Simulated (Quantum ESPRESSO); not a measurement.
# 1T-PbI2, 1 layer: a series in biaxial strain, part 6 of 9

What law, if any, do the results for 1T-PbI2, 1 layer follow against biaxial strain?

Quantum ESPRESSO 7.5; plane-wave DFT, PBE, GBRV ultrasoft pseudopotentials.

So far. Step 8 (Bands along a path, -4 %): Along this path the valence top lies between Γ and M and the conduction bottom at Γ.

## 9. Relaxation with pw.x, -3 %

Level of this step: plane-wave DFT, PBE, GBRV ultrasoft pseudopotentials (Quantum ESPRESSO 7.5).

The input, m1.relax.in:

```
&control
  prefix = 'm1.relax'
  outdir = './out'
  pseudo_dir = './pseudo'
  nstep = 40
  forc_conv_thr = 0.0003
  calculation = 'relax'
  tstress = .true.
/
&system
  ibrav = 0
  nat = 3
  ntyp = 2
  ecutwfc = 50
  ecutrho = 250
  occupations = 'smearing'
  smearing = 'fd'
  degauss = 0.002
/
&electrons
  conv_thr = 1e-09
  mixing_beta = 0.4
  electron_maxstep = 120
  mixing_mode = 'plain'
/
&ions
/
ATOMIC_SPECIES
  I   126.9045  i_pbe_v1.uspp.F.UPF
  Pb  207.2000  pb_pbe_v1.uspp.F.UPF
CELL_PARAMETERS angstrom
  4.52548722168000 0.00000000000000 0.00000000000000
  -2.26274361084000 3.91918689905000 0.00000000000000
  0.00000000000000 0.00000000000000 16.78885438200000
ATOMIC_POSITIONS crystal
  I   0.666666666700 0.333333333300 0.389090454900
  Pb  0.000000000000 0.000000000000 0.500000000000
  I   0.333333333300 0.666666666700 0.610909545100
K_POINTS automatic
  6 6 1 0 0 0
```

Run with:

```
$ OMP_NUM_THREADS=1 mpirun -n 4 pw.x -nk 2 -in m1.relax.in > m1.relax.out
```

Log:

```text
[banner, memory and clock lines left out]
Program PWSCF v.7.5 starts
[...]
Message from routine setup:
[...]
number of electrons       =        28.00
     number of Kohn-Sham states=           18
     kinetic-energy cutoff     =      50.0000  Ry
     charge density cutoff     =     250.0000  Ry
[...]
number of k points=     7  Fermi-Dirac smearing, width (Ry)=  0.0020
[...]
Dense  grid:   134187 G-vectors     FFT dimensions: (  45,  45, 160)
[...]
negative rho (up, down):  1.828E-02 0.000E+00
     Starting wfcs are   17 randomized atomic wfcs +    1 random wfcs
[...]
negative rho (up, down):  1.754E-02 0.000E+00
[...]
estimated scf accuracy    <       0.05375673 Ry
[...]
negative rho (up, down):  1.749E-02 0.000E+00
[...]
estimated scf accuracy    <       0.00900828 Ry
[...]
negative rho (up, down):  1.733E-02 0.000E+00
[...]
estimated scf accuracy    <       0.00141225 Ry
[...]
negative rho (up, down):  1.725E-02 0.000E+00
[...]
estimated scf accuracy    <       0.00020877 Ry
[...]
negative rho (up, down):  1.735E-02 0.000E+00
[...]
estimated scf accuracy    <       0.00000677 Ry
[...]
negative rho (up, down):  1.746E-02 0.000E+00
[...]
estimated scf accuracy    <       0.00000150 Ry
[...]
negative rho (up, down):  1.746E-02 0.000E+00
[...]
estimated scf accuracy    <       0.00000006 Ry
[...]
negative rho (up, down):  1.746E-02 0.000E+00
[...]
estimated scf accuracy    <       0.00000001 Ry
[...]
negative rho (up, down):  1.746E-02 0.000E+00
[...]
estimated scf accuracy    <          1.1E-09 Ry
[...]
negative rho (up, down):  1.746E-02 0.000E+00
[...]
the Fermi energy is    -0.5562 ev
!    total energy              =    -295.60426133 Ry
     estimated scf accuracy    <          6.8E-11 Ry
     smearing contrib. (-TS)   =       0.00000000 Ry
     internal energy E=F+TS    =    -295.60426133 Ry
[...]
one-electron contribution =    -457.78428670 Ry
     hartree contribution      =     237.19244547 Ry
     xc contribution           =    -160.17841854 Ry
     ewald contribution        =      85.16599843 Ry
     convergence has been achieved in  10 iterations
     negative rho (up, down):  1.746E-02 0.000E+00
[...]
Total force =     0.015711     Total SCF correction =     0.000002
[...]
negative rho (up, down):  1.746E-02 0.000E+00
[...]
negative rho (up, down):  1.745E-02 0.000E+00
[...]
negative rho (up, down):  1.745E-02 0.000E+00
[...]
estimated scf accuracy    <       0.00000423 Ry
[...]
negative rho (up, down):  1.745E-02 0.000E+00
[...]
estimated scf accuracy    <       0.00000088 Ry
[...]
negative rho (up, down):  1.745E-02 0.000E+00
[...]
estimated scf accuracy    <       0.00000010 Ry
[...]
negative rho (up, down):  1.745E-02 0.000E+00
[...]
estimated scf accuracy    <          3.7E-09 Ry
[...]
negative rho (up, down):  1.745E-02 0.000E+00
[...]
the Fermi energy is    -0.5512 ev
!    total energy              =    -295.60449843 Ry
     estimated scf accuracy    <          4.6E-10 Ry
     smearing contrib. (-TS)   =       0.00000000 Ry
     internal energy E=F+TS    =    -295.60449843 Ry
[...]
one-electron contribution =    -456.98625133 Ry
     hartree contribution      =     236.79082870 Ry
     xc contribution           =    -160.17507261 Ry
     ewald contribution        =      84.76599681 Ry
     convergence has been achieved in   5 iterations
     negative rho (up, down):  1.745E-02 0.000E+00
[...]
Total force =     0.014464     Total SCF correction =     0.000045
[...]
negative rho (up, down):  1.745E-02 0.000E+00
[...]
WARNING: bfgs curvature condition failed, Theta= 0.869
[...]
negative rho (up, down):  1.744E-02 0.000E+00
[...]
negative rho (up, down):  1.744E-02 0.000E+00
[...]
estimated scf accuracy    <       0.00000543 Ry
[...]
negative rho (up, down):  1.744E-02 0.000E+00
[...]
estimated scf accuracy    <       0.00000116 Ry
[...]
negative rho (up, down):  1.743E-02 0.000E+00
[...]
estimated scf accuracy    <       0.00000012 Ry
[...]
negative rho (up, down):  1.743E-02 0.000E+00
[...]
estimated scf accuracy    <          4.7E-09 Ry
[...]
negative rho (up, down):  1.743E-02 0.000E+00
[...]
estimated scf accuracy    <          7.0E-10 Ry
[...]
negative rho (up, down):  1.743E-02 0.000E+00
[...]
estimated scf accuracy    <          1.1E-10 Ry
[...]
negative rho (up, down):  1.743E-02 0.000E+00
[...]
the Fermi energy is    -0.5456 ev
!    total energy              =    -295.60473683 Ry
     estimated scf accuracy    <          1.7E-11 Ry
     smearing contrib. (-TS)   =       0.00000000 Ry
     internal energy E=F+TS    =    -295.60473683 Ry
[...]
one-electron contribution =    -456.10804941 Ry
     hartree contribution      =     236.34858484 Ry
     xc contribution           =    -160.17141277 Ry
     ewald contribution        =      84.32614051 Ry
     convergence has been achieved in   7 iterations
     negative rho (up, down):  1.743E-02 0.000E+00
[...]
Total force =     0.013116     Total SCF correction =     0.000010
[...]
negative rho (up, down):  1.743E-02 0.000E+00
[...]
negative rho (up, down):  1.743E-02 0.000E+00
[...]
negative rho (up, down):  1.742E-02 0.000E+00
[...]
estimated scf accuracy    <       0.00001196 Ry
[...]
negative rho (up, down):  1.742E-02 0.000E+00
[...]
estimated scf accuracy    <       0.00000260 Ry
[...]
negative rho (up, down):  1.742E-02 0.000E+00
[...]
estimated scf accuracy    <       0.00000028 Ry
[...]
negative rho (up, down):  1.742E-02 0.000E+00
[...]
estimated scf accuracy    <       0.00000001 Ry
[...]
negative rho (up, down):  1.742E-02 0.000E+00
[...]
estimated scf accuracy    <          1.3E-09 Ry
[...]
negative rho (up, down):  1.741E-02 0.000E+00
[...]
estimated scf accuracy    <          1.6E-10 Ry
[...]
negative rho (up, down):  1.741E-02 0.000E+00
[...]
the Fermi energy is    -0.5373 ev
!    total energy              =    -295.60505034 Ry
     estimated scf accuracy    <          1.8E-11 Ry
     smearing contrib. (-TS)   =       0.00000000 Ry
     internal energy E=F+TS    =    -295.60505034 Ry
[...]
one-electron contribution =    -454.79158608 Ry
     hartree contribution      =     235.68583441 Ry
     xc contribution           =    -160.16595156 Ry
     ewald contribution        =      83.66665289 Ry
     convergence has been achieved in   7 iterations
     negative rho (up, down):  1.741E-02 0.000E+00
[...]
Total force =     0.011077     Total SCF correction =     0.000008
[...]
negative rho (up, down):  1.741E-02 0.000E+00
[...]
negative rho (up, down):  1.741E-02 0.000E+00
[...]
negative rho (up, down):  1.739E-02 0.000E+00
[...]
estimated scf accuracy    <       0.00002763 Ry
[...]
negative rho (up, down):  1.739E-02 0.000E+00
[...]
estimated scf accuracy    <       0.00000614 Ry
[...]
negative rho (up, down):  1.739E-02 0.000E+00
[...]
estimated scf accuracy    <       0.00000064 Ry
[...]
negative rho (up, down):  1.739E-02 0.000E+00
[...]
estimated scf accuracy    <       0.00000002 Ry
[...]
negative rho (up, down):  1.739E-02 0.000E+00
[...]
estimated scf accuracy    <          2.9E-09 Ry
[...]
negative rho (up, down):  1.739E-02 0.000E+00
[...]
estimated scf accuracy    <          1.6E-10 Ry
[...]
negative rho (up, down):  1.739E-02 0.000E+00
[...]
the Fermi energy is    -0.5251 ev
!    total energy              =    -295.60542196 Ry
     estimated scf accuracy    <          2.4E-11 Ry
     smearing contrib. (-TS)   =       0.00000000 Ry
     internal energy E=F+TS    =    -295.60542196 Ry
[...]
one-electron contribution =    -452.81775510 Ry
     hartree contribution      =     234.69203198 Ry
     xc contribution           =    -160.15782226 Ry
     ewald contribution        =      82.67812341 Ry
     convergence has been achieved in   7 iterations
     negative rho (up, down):  1.739E-02 0.000E+00
[...]
Total force =     0.008042     Total SCF correction =     0.000006
[...]
negative rho (up, down):  1.739E-02 0.000E+00
[...]
negative rho (up, down):  1.737E-02 0.000E+00
[...]
negative rho (up, down):  1.735E-02 0.000E+00
[...]
estimated scf accuracy    <       0.00006403 Ry
[...]
negative rho (up, down):  1.736E-02 0.000E+00
[...]
estimated scf accuracy    <       0.00001428 Ry
[...]
negative rho (up, down):  1.735E-02 0.000E+00
[...]
estimated scf accuracy    <       0.00000145 Ry
[...]
negative rho (up, down):  1.735E-02 0.000E+00
[...]
estimated scf accuracy    <       0.00000005 Ry
[...]
negative rho (up, down):  1.735E-02 0.000E+00
[...]
estimated scf accuracy    <          5.5E-09 Ry
[...]
negative rho (up, down):  1.735E-02 0.000E+00
[...]
estimated scf accuracy    <          2.7E-10 Ry
[...]
negative rho (up, down):  1.735E-02 0.000E+00
[...]
estimated scf accuracy    <          4.0E-11 Ry
[...]
negative rho (up, down):  1.735E-02 0.000E+00
[...]
the Fermi energy is    -0.5074 ev
!    total energy              =    -295.60575991 Ry
     estimated scf accuracy    <          1.9E-11 Ry
     smearing contrib. (-TS)   =       0.00000000 Ry
     internal energy E=F+TS    =    -295.60575991 Ry
[...]
one-electron contribution =    -449.85937949 Ry
     hartree contribution      =     233.20236556 Ry
     xc contribution           =    -160.14576786 Ry
     ewald contribution        =      81.19702188 Ry
     convergence has been achieved in   8 iterations
     negative rho (up, down):  1.735E-02 0.000E+00
[...]
Total force =     0.003570     Total SCF correction =     0.000011
[...]
negative rho (up, down):  1.735E-02 0.000E+00
[...]
negative rho (up, down):  1.734E-02 0.000E+00
[...]
negative rho (up, down):  1.732E-02 0.000E+00
[...]
estimated scf accuracy    <       0.00004417 Ry
[...]
negative rho (up, down):  1.732E-02 0.000E+00
[...]
estimated scf accuracy    <       0.00001096 Ry
[...]
negative rho (up, down):  1.732E-02 0.000E+00
[...]
estimated scf accuracy    <       0.00000094 Ry
[...]
negative rho (up, down):  1.732E-02 0.000E+00
[...]
estimated scf accuracy    <       0.00000004 Ry
[...]
negative rho (up, down):  1.732E-02 0.000E+00
[...]
estimated scf accuracy    <          8.6E-09 Ry
[...]
negative rho (up, down):  1.732E-02 0.000E+00
[...]
estimated scf accuracy    <          2.8E-10 Ry
[...]
negative rho (up, down):  1.731E-02 0.000E+00
[...]
estimated scf accuracy    <          4.8E-11 Ry
[...]
negative rho (up, down):  1.731E-02 0.000E+00
[...]
the Fermi energy is    -0.4938 ev
!    total energy              =    -295.60584575 Ry
     estimated scf accuracy    <          1.6E-11 Ry
     smearing contrib. (-TS)   =       0.00000000 Ry
     internal energy E=F+TS    =    -295.60584575 Ry
[...]
one-electron contribution =    -447.49970491 Ry
     hartree contribution      =     232.01395533 Ry
     xc contribution           =    -160.13626835 Ry
     ewald contribution        =      80.01617218 Ry
     convergence has been achieved in   8 iterations
     negative rho (up, down):  1.731E-02 0.000E+00
[...]
Total force =     0.000131     Total SCF correction =     0.000009
[...]
negative rho (up, down):  1.731E-02 0.000E+00
[...]
```

The job ended after 91 s (4 MPI ranks of Arm Neoverse V1, shared host; peak memory 0.74 GiB; 6.1 min of CPU time).

Step by step:

```csv
step,energy less that of the first step (eV),largest force (eV/Å)
1,0.0000,0.2856
2,-0.0032,0.2630
3,-0.0065,0.2385
4,-0.0107,0.2014
5,-0.0158,0.1462
6,-0.0204,0.0649
7,-0.0216,0.0024
```

The atoms that moved most (Å):

```csv
atom,dx,dy,dz,length
I1,0.000,0.000,-0.076,0.076
I3,0.000,0.000,0.076,0.076
```

The relaxed structure:

```xyz
3
Lattice="4.5255 0.0000 0.0000 -2.2627 3.9192 0.0000 0.0000 0.0000 16.7889" Properties=species:S:1:pos:R:3
I     2.2627    1.3064    6.4565
Pb    0.0000    0.0000    8.3944
I     0.0000    2.6128   10.3323
```

The relaxation lowers the energy by 7 meV an atom.

Numbers from this step:

```
free energy  : -4021.9224 eV
Fermi energy : -0.4938 eV
```

## 10. SCF with pw.x, -3 %

The input, m1.scf.in:

```
&control
  prefix = 'm1.scf'
  outdir = './out'
  pseudo_dir = './pseudo'
  calculation = 'scf'
  tprnfor = .true.
/
&system
  ibrav = 0
  nat = 3
  ntyp = 2
  ecutwfc = 40
  ecutrho = 200
  occupations = 'smearing'
  smearing = 'fd'
  degauss = 0.002
  nbnd = 18
/
&electrons
  conv_thr = 1e-09
  mixing_beta = 0.4
  electron_maxstep = 120
  mixing_mode = 'plain'
/
ATOMIC_SPECIES
  I   126.9045  i_pbe_v1.uspp.F.UPF
  Pb  207.2000  pb_pbe_v1.uspp.F.UPF
CELL_PARAMETERS angstrom
  4.52548722168000 0.00000000000000 0.00000000000000
  -2.26274361084000 3.91918689905000 0.00000000000000
  0.00000000000000 0.00000000000000 16.78885438200000
ATOMIC_POSITIONS crystal
  I   0.666666666700 0.333333333300 0.384572930300
  Pb  0.000000000000 0.000000000000 0.500000000000
  I   0.333333333300 0.666666666700 0.615427069700
K_POINTS automatic
  6 6 1 0 0 0
```

Run with:

```
$ OMP_NUM_THREADS=1 mpirun -n 4 pw.x -nk 2 -in m1.scf.in > m1.scf.out
```

Log:

```text
[banner, memory and clock lines left out]
Program PWSCF v.7.5 starts
[...]
Message from routine setup:
[...]
number of electrons       =        28.00
     number of Kohn-Sham states=           18
     kinetic-energy cutoff     =      40.0000  Ry
     charge density cutoff     =     200.0000  Ry
[...]
number of k points=     7  Fermi-Dirac smearing, width (Ry)=  0.0020
[...]
Dense  grid:    96029 G-vectors     FFT dimensions: (  40,  40, 144)
[...]
negative rho (up, down):  1.715E-02 0.000E+00
     Starting wfcs are   17 randomized atomic wfcs +    1 random wfcs
[...]
negative rho (up, down):  1.667E-02 0.000E+00
[...]
estimated scf accuracy    <       0.06462390 Ry
[...]
negative rho (up, down):  1.671E-02 0.000E+00
[...]
estimated scf accuracy    <       0.01329016 Ry
[...]
negative rho (up, down):  1.662E-02 0.000E+00
[...]
estimated scf accuracy    <       0.00166016 Ry
[...]
negative rho (up, down):  1.658E-02 0.000E+00
[...]
estimated scf accuracy    <       0.00022481 Ry
[...]
negative rho (up, down):  1.663E-02 0.000E+00
[...]
estimated scf accuracy    <       0.00000509 Ry
[...]
negative rho (up, down):  1.672E-02 0.000E+00
[...]
estimated scf accuracy    <       0.00000135 Ry
[...]
negative rho (up, down):  1.670E-02 0.000E+00
[...]
estimated scf accuracy    <       0.00000019 Ry
[...]
negative rho (up, down):  1.671E-02 0.000E+00
[...]
estimated scf accuracy    <       0.00000001 Ry
[...]
negative rho (up, down):  1.671E-02 0.000E+00
[...]
estimated scf accuracy    <          1.3E-09 Ry
[...]
negative rho (up, down):  1.671E-02 0.000E+00
[...]
the Fermi energy is    -0.4929 ev
!    total energy              =    -295.60548541 Ry
     estimated scf accuracy    <          2.8E-10 Ry
     smearing contrib. (-TS)   =       0.00000000 Ry
     internal energy E=F+TS    =    -295.60548541 Ry
[...]
one-electron contribution =    -447.50045653 Ry
     hartree contribution      =     232.01457330 Ry
     xc contribution           =    -160.13577434 Ry
     ewald contribution        =      80.01617216 Ry
     convergence has been achieved in  10 iterations
     negative rho (up, down):  1.671E-02 0.000E+00
[...]
Total force =     0.000171     Total SCF correction =     0.000036
[...]
```

Wall time 12 s (4 MPI ranks); peak memory 0.33 GiB; 48 s of CPU time.

Numbers from this step:

| Quantity | Value |
| --- | --- |
| free energy | -4021.9175 eV |
| Fermi energy | -0.4929 eV |
| valence top, on the run's zero | -2.126 eV |
| conduction bottom, on the run's zero | 0.5226 eV |
| gap by band count | 2.649 eV |

## 11. Ground state, -3 %

Level of this step: plane-wave DFT, PBE, PseudoDojo fully relativistic norm-conserving pseudopotentials (Quantum ESPRESSO 7.5).

m1.soc.in, as its differences from the input of step 10:

```diff
@@ -1,3 +1,3 @@
 &control
-  prefix = 'm1.scf'
+  prefix = 'm1.soc'
   outdir = './out'
@@ -11,4 +11,4 @@
   ntyp = 2
-  ecutwfc = 40
-  ecutrho = 200
+  ecutwfc = 62
+  ecutrho = 248
   occupations = 'smearing'
@@ -16,6 +16,8 @@
   degauss = 0.002
-  nbnd = 18
+  noncolin = .true.
+  lspinorb = .true.
+  nbnd = 34
 /
 &electrons
-  conv_thr = 1e-09
+  conv_thr = 1e-07
   mixing_beta = 0.4
@@ -25,4 +27,4 @@
 ATOMIC_SPECIES
-  I   126.9045  i_pbe_v1.uspp.F.UPF
-  Pb  207.2000  pb_pbe_v1.uspp.F.UPF
+  I   126.9045  I.dojo-fr-pbe-0.4-standard.upf
+  Pb  207.2000  Pb.dojo-fr-pbe-0.4-standard.upf
 CELL_PARAMETERS angstrom
```

Run with:

```
$ OMP_NUM_THREADS=1 mpirun -n 4 pw.x -nk 2 -in m1.soc.in > m1.soc.out
```

Log:

```text
[banner, memory and clock lines left out]
Program PWSCF v.7.5 starts
[...]
Message from routine setup:
[...]
number of electrons       =        28.00
     number of Kohn-Sham states=           34
     kinetic-energy cutoff     =      62.0000  Ry
     charge density cutoff     =     248.0000  Ry
[...]
number of k points=     7  Fermi-Dirac smearing, width (Ry)=  0.0020
[...]
Dense  grid:   132735 G-vectors     FFT dimensions: (  45,  45, 160)
[...]
negative rho (up, down):  3.833E-06 0.000E+00
     Starting wfcs are   34 randomized atomic wfcs
[...]
negative rho (up, down):  7.725E-07 0.000E+00
[...]
estimated scf accuracy    <       0.05301651 Ry
[...]
negative rho (up, down):  3.609E-07 0.000E+00
[...]
estimated scf accuracy    <       0.01119805 Ry
[...]
negative rho (up, down):  3.294E-08 0.000E+00
[...]
estimated scf accuracy    <       0.00138022 Ry
[...]
estimated scf accuracy    <       0.00019483 Ry
[...]
estimated scf accuracy    <       0.00000938 Ry
[...]
estimated scf accuracy    <       0.00000073 Ry
[...]
estimated scf accuracy    <       0.00000032 Ry
[...]
estimated scf accuracy    <       0.00000031 Ry
[...]
the Fermi energy is    -1.3437 ev
!    total energy              =    -192.39141340 Ry
     estimated scf accuracy    <          2.3E-09 Ry
     smearing contrib. (-TS)   =      -0.00000000 Ry
     internal energy E=F+TS    =    -192.39141340 Ry
[...]
one-electron contribution =    -447.67867909 Ry
     hartree contribution      =     230.89053664 Ry
     xc contribution           =     -55.61944312 Ry
     ewald contribution        =      80.01617217 Ry
     convergence has been achieved in   9 iterations
[...]
Total force =     0.002430     Total SCF correction =     0.000078
[...]
```

The job ended after 48 s (4 MPI ranks; peak memory 0.9 GiB).

Numbers from this step:

| Property | Result |
| --- | --- |
| free energy | -2617.6185 eV |
| Fermi energy | -1.344 eV |
| valence top, on the run's zero | -1.947 eV |
| conduction bottom, on the run's zero | -0.1116 eV |
| gap by band count | 1.835 eV |

[end of part 6 of 9]

[Logs are printed without paths, hosts, clocks, repeated set-up lines and the standing remarks that a program may print on its own settings, such as how far it seeks lower states.]

[Hosts, paths, dates, database ids (printed as entryN), source tags and the programs' standing remarks are cut or masked in the printed files.]

[Maps of the electrostatic potential energy from the unnamed code leave out the sawtooth potential of an applied field or a dipole correction, so their vacuum need not be flat; planar profiles and work functions include it.]
